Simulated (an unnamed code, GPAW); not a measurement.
## A 6-layer slab of Ca(111): converging a work function

How do cutoff, mesh, smearing and the dipole layer change the work function of a 6-layer slab of Ca(111)?

Main program and level: GPAW 26.7.0 and the unnamed code; unnamed-code plane waves; slab in vacuum with a dipole correction, relaxation, in the first sound run; inputs show where later runs differ.

This is a report of a sequence of runs, with most program output left out.

## (1) The structure

The cell holds 6 atoms: 6 Ca. Cell: a = 3.946 Å, b = 3.946 Å, c = 32.108 Å, α = 90.0°, β = 90.0°, γ = 60.0°. Vacuum lies along c.

## (2) Relaxing the atoms

Forces are removed first; all later runs use this geometry. The lowest 3 atoms are held at bulk positions and keep their forces.

input.yaml reads:

```yaml
crystal:
  lattice:
    - [3.945655839, 0.0, 0.0]
    - [1.9728279195, 3.4170381912, 0.0]
    - [0.0, 0.0, 32.1080725104]
  atoms:
    - { symbol: Ca, position: [0.3333333333, 0.3333333333, 0.2491585254] }
    - { symbol: Ca, position: [0.6666666667, 0.6666666667, 0.3494951152] }
    - { symbol: Ca, position: [0.0, 0.0, 0.4498317051] }
    - { symbol: Ca, position: [0.3333333333, 0.3333333333, 0.5501682949] }
    - { symbol: Ca, position: [0.6666666667, 0.6666666667, 0.6505048848] }
    - { symbol: Ca, position: [0.0, 0.0, 0.7508414746] }
kpoints:
  mp_grid: { grid: [9, 9, 1] }
hamiltonian:
  xc: pbe
scf:
  occupations: { method: fermi_dirac, width: 0.1 }
efield:
  axis: 3
  dipole_correction: true
  ramp_width: 0.05
relax:
  f_tol: 0.02
  max_steps: 60
  constraints: [{ sites: [0, 1, 2] }]
output:
  write_potential: true
  write_density: true
  volumetric_format: npy
```

Run with:

```console
$ dft run input.yaml --threads 4 --pin off --max-ram 8192MiB --backend cpu --events-out ev --progress --plain --runs-dir out
```

It took 8.4 s on 4 threads of AMD EPYC 9R14 (Zen 4), shared host; peak memory 0.82 GiB; 32 s of CPU time.

Step by step:

| step | energy less that of the first step (eV) | largest force component (eV/Å) |
| --- | --- | --- |
| 1 | 0.0000 | 0.0992 |
| 2 | -0.0051 | 0.0575 |
| 3 | -0.0075 | 0.0104 |

The run keeps the 6 symmetry operations that it works with, so distortions that break them were not tested.

The atoms that moved most (Å):

| atom | dx | dy | dz | length |
| --- | --- | --- | --- | --- |
| Ca6 | 0.000 | 0.000 | -0.206 | 0.206 |
| Ca5 | 0.000 | 0.000 | -0.081 | 0.081 |
| Ca4 | 0.000 | 0.000 | -0.042 | 0.042 |

The relaxed structure:

```xyz
6
Lattice="3.9457 0.0000 0.0000 1.9728 3.4170 0.0000 0.0000 0.0000 32.1081" Properties=species:S:1:pos:R:3
Ca    1.9728    1.1390    8.0000
Ca    3.9457    2.2780   11.2216
Ca    0.0000    0.0000   14.4432
Ca    1.9728    1.1390   17.6233
Ca    3.9457    2.2780   20.8050
Ca    0.0000    0.0000   23.9020
```

This step gave:

```
free energy             : -10900.5119 eV
smearing term TS        : 0.2646 eV
symmetry operations     : 6
upper work function     : 2.953 eV
lower work function     : 2.999 eV
dipole along the normal : 0.003407 e·Å
dipole field            : 0.001424 V/Å
vacuum level above      : 4.722 eV
vacuum level below      : 4.768 eV
```

The electrostatic potential energy of an electron (with the applied field's), less the Fermi level, planar mean oscillates, so the rows of the table below give means over windows of 3.12 Å about each position, cut where the curve ends. Its maxima inside the range that stand out by 2 % of the span (Å: eV): 9.7: 1.68, 12.8: 1.69, 16.1: 1.63, 19.2: 1.61, 22.3: 1.43. Its minima: 8.0: -9.56, 11.1: -9.36, 14.4: -9.45, 17.7: -9.36, 20.8: -9.39, 23.9: -9.54.

Table of electrostatic potential energy of an electron (with the applied field's), less the Fermi level, planar mean by z; means over each step:

| z (Å) | electrostatic potential energy of an electron (with the applied field's), less the Fermi level, planar mean (eV) |
| --- | --- |
| 1.56 | 2.99 |
| 4.68 | 2.80 |
| 7.80 | -3.19 |
| 10.92 | -2.95 |
| 14.04 | -2.93 |
| 17.16 | -2.94 |
| 20.28 | -2.92 |
| 23.40 | -3.15 |
| 26.52 | 2.30 |
| 29.64 | 2.95 |

The valence density, planar mean oscillates, so the rows of the table below give means over windows of 3.12 Å about each position, cut where the curve ends. Its maxima inside the range that stand out by 2 % of the span (Å: e/Å³): 8.0: 0.632, 11.1: 0.620, 14.4: 0.627, 17.7: 0.622, 20.8: 0.629, 23.9: 0.632. Its minima: 9.7: 0.0506, 12.8: 0.0508, 16.1: 0.0521, 19.2: 0.0517, 22.3: 0.0545.

The valence density, planar mean by z; means over each step:

| z (Å) | valence density, planar mean (e/Å³) |
| --- | --- |
| 1.56 | 1.0e-5 |
| 4.68 | 0.00330 |
| 7.80 | 0.230 |
| 10.92 | 0.236 |
| 14.04 | 0.236 |
| 17.16 | 0.237 |
| 20.28 | 0.237 |
| 23.40 | 0.238 |
| 26.52 | 0.00962 |
| 29.64 | 4.1e-5 |

The relaxation lowered the energy of the cell by 0.00749 eV.

## (3) Plane waves, PBE

With the geometry fixed, the planar mean of the potential gives the vacuum level on each side.

This step: GPAW, PAW setups; slab in vacuum (GPAW 26.7.0).

run.py reads:

```python
import json
import numpy as np
from ase import Atoms
from gpaw import GPAW, PW

slab = Atoms(
    ['Ca', 'Ca', 'Ca', 'Ca', 'Ca', 'Ca'],
    positions=[
        [1.97283, 1.13901, 8.00000],
        [3.94566, 2.27803, 11.22161],
        [0.00000, 0.00000, 14.44323],
        [1.97283, 1.13901, 17.62334],
        [3.94566, 2.27803, 20.80505],
        [0.00000, -0.00000, 23.90199]],
    cell=[[3.94566, 0.0, 0.0], [1.97283, 3.41704, 0.0], [0.0, 0.0, 32.10807]],
    pbc=[True, True, False])

slab.calc = GPAW(mode=PW(400), xc='PBE', kpts={'size': (9, 9, 1), 'gamma': True},
                 occupations={'name': 'fermi-dirac', 'width': 0.1}, nbands='140%',
                 convergence={'density': 1e-05}, maxiter=200,
                 poissonsolver={'dipolelayer': 'xy'},
                 symmetry={'tolerance': 1e-3}, txt='slab.txt')
result = {}
energy = slab.get_potential_energy()
fermi = slab.calc.get_fermi_level()
v = slab.calc.get_electrostatic_potential().mean((0, 1)) - fermi
n = slab.calc.get_pseudo_density().mean((0, 1))
L = slab.cell[2, 2]
z = np.arange(len(v)) * L / len(v)
low, high = slab.positions[:, 2].min(), slab.positions[:, 2].max()
below, above = np.interp([low - 5.8, high + 5.8], z, v)
slopes = [np.interp(x, z, np.gradient(v, z)) for x in (low - 5.8, high + 5.8)]
eps = np.array([[slab.calc.get_eigenvalues(k, s) for k in range(len(slab.calc.get_ibz_k_points()))]
                for s in range(slab.calc.get_number_of_spins())]) - fermi
top, bottom = eps[eps < 0].max(), eps[eps > 0].min()
dipole = slab.get_dipole_moment()[2]
print(f'energy {energy:.4f} eV, Fermi level {fermi:.4f} eV, dipole {dipole:.5f} e A')
print(f'potential 5.8 A off the faces, from the Fermi level: lower {below:.4f} eV, upper {above:.4f} eV')
print(f'slope of the potential there: lower {slopes[0]:.5f}, upper {slopes[1]:.5f} eV/A')
print(f'nearest levels on the mesh: {top:.4f} and {bottom:.4f} eV')
print('magnetic moment', round(slab.get_magnetic_moment(), 3))
result.update(energy=energy, fermi=fermi, dipole=dipole, below=below, above=above, slopes=slopes, edges=[top, bottom],
              z=z.tolist(), v=v.tolist(), n=n.tolist(), positions=slab.positions.tolist(),
              forces=slab.get_forces(apply_constraint=False).tolist(), moments=slab.get_magnetic_moments().tolist())
json.dump(result, open('result.json', 'w'))
```

Run with:

```console
$ OMP_NUM_THREADS=1 OPENBLAS_NUM_THREADS=1 python run.py
```

This step gave:

```
dipole along the normal                    : 0.003172 e·Å
levels nearest the Fermi level on the mesh : -0.006589, 0.01741 eV from the Fermi level
upper work function                        : 2.961 eV
lower work function                        : 3.004 eV
```

Electrostatic potential energy of an electron (without an applied field's), less the Fermi level, planar mean against z:

z (Å), electrostatic potential energy of an electron (without an applied field's), less the Fermi level, planar mean (eV) and a bar from the least value:
```
        0        3.0 ##############################
        1        3.0 ##############################
        2        3.0 ##############################
        3        3.0 ##############################
        4        3.0 ##############################
        5        2.9 ##############################
        6        2.3 #############################
        7       -0.8 ######################
        8      -11.9 
        9       -0.1 ########################
       10        1.0 ##########################
       11      -10.0 ####
       12       -1.8 ####################
       13        1.6 ###########################
       14       -6.4 ###########
       15       -4.5 ###############
       16        1.6 ###########################
       17       -3.6 #################
       18       -7.5 #########
       19        1.4 ###########################
       20       -1.6 #####################
       21      -10.3 ###
       22        0.8 ##########################
       23       -0.8 ######################
       24      -11.5 #
       25       -0.2 #######################
       26        2.4 #############################
       27        2.9 ##############################
       28        2.9 ##############################
       29        3.0 ##############################
       30        3.0 ##############################
       31        3.0 ##############################
       32        3.0 ##############################
```

Table of pseudo valence density, planar mean by z:

| z (Å) | pseudo valence density, planar mean (e/Å³) |
| --- | --- |
| 3 | 5.0e-5 |
| 4 | 3.5e-4 |
| 5 | 0.00226 |
| 6 | 0.0116 |
| 7 | 0.0620 |
| 8 | 0.672 |
| 9 | 0.0736 |
| 10 | 0.0563 |
| 11 | 0.554 |
| 12 | 0.127 |
| 13 | 0.0516 |
| 14 | 0.344 |
| 15 | 0.245 |
| 16 | 0.0524 |
| 17 | 0.209 |
| 18 | 0.404 |
| 19 | 0.0534 |
| 20 | 0.124 |
| 21 | 0.592 |
| 22 | 0.0609 |
| 23 | 0.0987 |
| 24 | 0.666 |
| 25 | 0.0476 |
| 26 | 0.0100 |
| 27 | 0.00186 |
| 28 | 2.9e-4 |
| 29 | 4.2e-5 |

Force by atom:

| atom | x (eV/Å) | y (eV/Å) | z (eV/Å) | size |
| --- | --- | --- | --- | --- |
| Ca1 | 0.0000 | 0.0000 | 0.0931 | 0.0931 |
| Ca2 | 0.0000 | 0.0000 | -0.0592 | 0.0592 |
| Ca3 | 0.0000 | 0.0000 | -0.0432 | 0.0432 |
| Ca4 | 0.0000 | 0.0000 | 0.0057 | 0.0057 |
| Ca5 | 0.0000 | 0.0000 | -0.0122 | 0.0122 |
| Ca6 | 0.0000 | 0.0000 | 0.0155 | 0.0155 |

The potential is flat to 0.001 eV/Å where it is read, so the vacuum is wide enough. The geometry is the other program's minimum; here the largest force on a free atom is 0.016 eV/Å.

## (4) Cutoff 200

The cutoff limits how sharply the smooth valence waves can vary, which tells mostly near the atoms.

Edit run.py of step 3 so:

```diff
@@ -17,3 +17,3 @@
 
-slab.calc = GPAW(mode=PW(400), xc='PBE', kpts={'size': (9, 9, 1), 'gamma': True},
+slab.calc = GPAW(mode=PW(200), xc='PBE', kpts={'size': (9, 9, 1), 'gamma': True},
                  occupations={'name': 'fermi-dirac', 'width': 0.1}, nbands='140%',
```

The run finished. A setting was moved off its sound value on purpose, so it serves as a test and not as the result.

The fault put into the input: a cutoff under that of the base run: the energy of the cell lies 3.7 eV from the base value (ecut = 200).

Side by side:

| quantity | this run | sound run | difference |
| --- | --- | --- | --- |
| upper work function (eV) | 2.9834 | 2.9607 | 0.0227 |
| lower work function (eV) | 3.0369 | 3.0037 | 0.0332 |

One result that differs is the lower work function, 3.04 eV against 3.00 eV.

## (5) Cutoff 300

Edit run.py of step 4 so:

```diff
@@ -17,3 +17,3 @@
 
-slab.calc = GPAW(mode=PW(200), xc='PBE', kpts={'size': (9, 9, 1), 'gamma': True},
+slab.calc = GPAW(mode=PW(300), xc='PBE', kpts={'size': (9, 9, 1), 'gamma': True},
                  occupations={'name': 'fermi-dirac', 'width': 0.1}, nbands='140%',
```

The run finished. A setting was moved off its sound value on purpose, so it serves as a test and not as the result.

The fault put into the input: a cutoff under that of the base run: the energy of the cell lies 1.1 eV from the base value (ecut = 300).

Side by side:

| quantity | this run | sound run | difference |
| --- | --- | --- | --- |
| dipole along the normal (e·Å) | 0.0032720 | 0.0031721 | 1.0e-4 |
| upper work function (eV) | 2.9622 | 2.9607 | 0.00149 |
| lower work function (eV) | 3.0044 | 3.0037 | 7.0e-4 |

## (6) Cutoff 700: ecut = 700

Edit run.py of step 5 so:

```diff
@@ -17,3 +17,3 @@
 
-slab.calc = GPAW(mode=PW(300), xc='PBE', kpts={'size': (9, 9, 1), 'gamma': True},
+slab.calc = GPAW(mode=PW(700), xc='PBE', kpts={'size': (9, 9, 1), 'gamma': True},
                  occupations={'name': 'fermi-dirac', 'width': 0.1}, nbands='140%',
```

This step gave:

- dipole along the normal: 0.003189 e·Å
- levels nearest the Fermi level on the mesh: -0.006557, 0.01723 eV from the Fermi level
- upper work function: 2.962 eV

The electrostatic potential energy of an electron (without an applied field's), less the Fermi level, planar mean oscillates, so the rows of the table below give means over windows of 3.19 Å about each position, cut where the curve ends. Its maxima inside the range that stand out by 2 % of the span (Å: eV): 9.7: 1.68, 12.9: 1.70, 16.1: 1.62, 19.2: 1.60, 22.4: 1.44. Its minima: 8.0: -11.9, 11.2: -11.8, 14.5: -11.7, 17.7: -11.6, 20.8: -11.8, 23.9: -11.9.

Table of electrostatic potential energy of an electron (without an applied field's), less the Fermi level, planar mean by z; means over each step:

| z (Å) | electrostatic potential energy of an electron (without an applied field's), less the Fermi level, planar mean (eV) |
| --- | --- |
| 1.59 | 3.00 |
| 4.79 | 2.76 |
| 7.98 | -3.47 |
| 11.17 | -3.23 |
| 14.36 | -3.23 |
| 17.55 | -3.24 |
| 20.73 | -3.23 |
| 23.93 | -3.48 |
| 27.12 | 2.72 |
| 30.31 | 2.96 |

The pseudo valence density, planar mean oscillates, so the rows of the table below give means over windows of 3.11 Å about each position, cut where the curve ends. Its maxima inside the range that stand out by 2 % of the span (Å: e/Å³): 8.0: 0.702, 11.3: 0.679, 14.4: 0.697, 17.7: 0.685, 20.8: 0.701, 23.9: 0.704. Its minima: 9.7: 0.0506, 12.8: 0.0508, 16.1: 0.0521, 19.2: 0.0517, 22.3: 0.0546.

Pseudo valence density, planar mean against z; means over each step:

z (Å), pseudo valence density, planar mean (e/Å³) and a bar:
```
     1.55      0.000 
     4.67      0.003 
     7.78      0.231 #############################
    10.89      0.237 ##############################
    14.00      0.237 ##############################
    17.11      0.237 ##############################
    20.22      0.237 ##############################
    23.33      0.239 ##############################
    26.44      0.011 #
    29.55      0.000
```

Force by atom:

| atom | x (eV/Å) | y (eV/Å) | z (eV/Å) | size |
| --- | --- | --- | --- | --- |
| Ca1 | 0.0000 | 0.0000 | 0.0923 | 0.0923 |
| Ca2 | 0.0000 | 0.0000 | -0.0588 | 0.0588 |
| Ca3 | 0.0000 | 0.0000 | -0.0428 | 0.0428 |
| Ca4 | 0.0000 | 0.0000 | 0.0057 | 0.0057 |
| Ca5 | 0.0000 | 0.0000 | -0.0120 | 0.0120 |
| Ca6 | 0.0000 | 0.0000 | 0.0162 | 0.0162 |

The upper face's work function is 2.962 eV, against 2.961 eV in the first plane-wave PBE run at this geometry.

## (7) K mesh 3×3

The mesh in the plane samples the bands: a metal's Fermi level needs it dense, and band edges must lie on it.

Edit run.py of step 6 so:

```diff
@@ -17,3 +17,3 @@
 
-slab.calc = GPAW(mode=PW(700), xc='PBE', kpts={'size': (9, 9, 1), 'gamma': True},
+slab.calc = GPAW(mode=PW(400), xc='PBE', kpts={'size': (3, 3, 1), 'gamma': True},
                  occupations={'name': 'fermi-dirac', 'width': 0.1}, nbands='140%',
```

The run finished with changed settings (kpts = [3, 3]); it serves as a test.

Side by side:

| quantity | this run | sound run | difference |
| --- | --- | --- | --- |
| dipole along the normal (e·Å) | 0.0042423 | 0.0031721 | 0.00107 |
| upper work function (eV) | 3.0767 | 2.9607 | 0.116 |
| lower work function (eV) | 3.1341 | 3.0037 | 0.130 |

The two runs differ clearly in the lower work function: 3.13 eV against 3.00 eV.

## (8) K mesh 5×5

Edit run.py of step 7 so:

```diff
@@ -17,3 +17,3 @@
 
-slab.calc = GPAW(mode=PW(400), xc='PBE', kpts={'size': (3, 3, 1), 'gamma': True},
+slab.calc = GPAW(mode=PW(400), xc='PBE', kpts={'size': (5, 5, 1), 'gamma': True},
                  occupations={'name': 'fermi-dirac', 'width': 0.1}, nbands='140%',
```

The run finished with changed settings (kpts = [5, 5]); it serves as a test.

Side by side:

| quantity | this run | sound run | difference |
| --- | --- | --- | --- |
| dipole along the normal (e·Å) | 0.0030451 | 0.0031721 | -1.3e-4 |
| upper work function (eV) | 2.9464 | 2.9607 | -0.0143 |
| lower work function (eV) | 2.9877 | 3.0037 | -0.0160 |

## (9) K mesh 14×14: kpts = [14, 14]

Edit run.py of step 8 so:

```diff
@@ -17,3 +17,3 @@
 
-slab.calc = GPAW(mode=PW(400), xc='PBE', kpts={'size': (5, 5, 1), 'gamma': True},
+slab.calc = GPAW(mode=PW(400), xc='PBE', kpts={'size': (14, 14, 1), 'gamma': True},
                  occupations={'name': 'fermi-dirac', 'width': 0.1}, nbands='140%',
```

Numbers from this step:

* dipole along the normal: 0.003150 e·Å
* levels nearest the Fermi level on the mesh: -0.01365, 0.001142 eV from the Fermi level
* upper work function: 2.961 eV

The upper face's work function is 2.961 eV, against 2.961 eV in the first plane-wave PBE run at this geometry.

## (10) Scheme Fermi-Dirac, smearing 0.01

Smearing changes the occupations near the Fermi level, and with them the level itself. Smearing helps the SCF of a metal converge, but it blurs occupations at band edges near the Fermi level.

Edit run.py of step 9 so:

```diff
@@ -17,4 +17,4 @@
 
-slab.calc = GPAW(mode=PW(400), xc='PBE', kpts={'size': (14, 14, 1), 'gamma': True},
-                 occupations={'name': 'fermi-dirac', 'width': 0.1}, nbands='140%',
+slab.calc = GPAW(mode=PW(400), xc='PBE', kpts={'size': (9, 9, 1), 'gamma': True},
+                 occupations={'name': 'fermi-dirac', 'width': 0.01}, nbands='140%',
                  convergence={'density': 1e-05}, maxiter=200,
```

Numbers from this step:

- dipole along the normal: 0.004015 e·Å
- levels nearest the Fermi level on the mesh: -0.009265, 0.004735 eV from the Fermi level
- upper work function: 2.909 eV
- lower work function: 2.963 eV

The upper face's work function is 2.909 eV, against 2.961 eV in the first plane-wave PBE run at this geometry.

## (11) All levels side by side

The series side by side:

| no. | run | upper work function (eV) | lower work function (eV) |
| --- | --- | --- | --- |
| 1 | pw | 2.961 | 3.004 |
| 2 | cutoff 700 | 2.962 | 3.004 |
| 3 | k mesh 14×14 | 2.961 | 3.004 |
| 4 | scheme Fermi-Dirac, smearing 0.01 | 2.909 | 2.963 |

(Part 1 of 2 ends here.)

[Logs are printed without paths, hosts, clocks, repeated set-up lines and the standing remarks that a program may print on its own settings, such as how far it seeks lower states.]

[Hosts, paths, dates, database ids (printed as entryN), source tags and the programs' standing remarks are cut or masked in the printed files.]
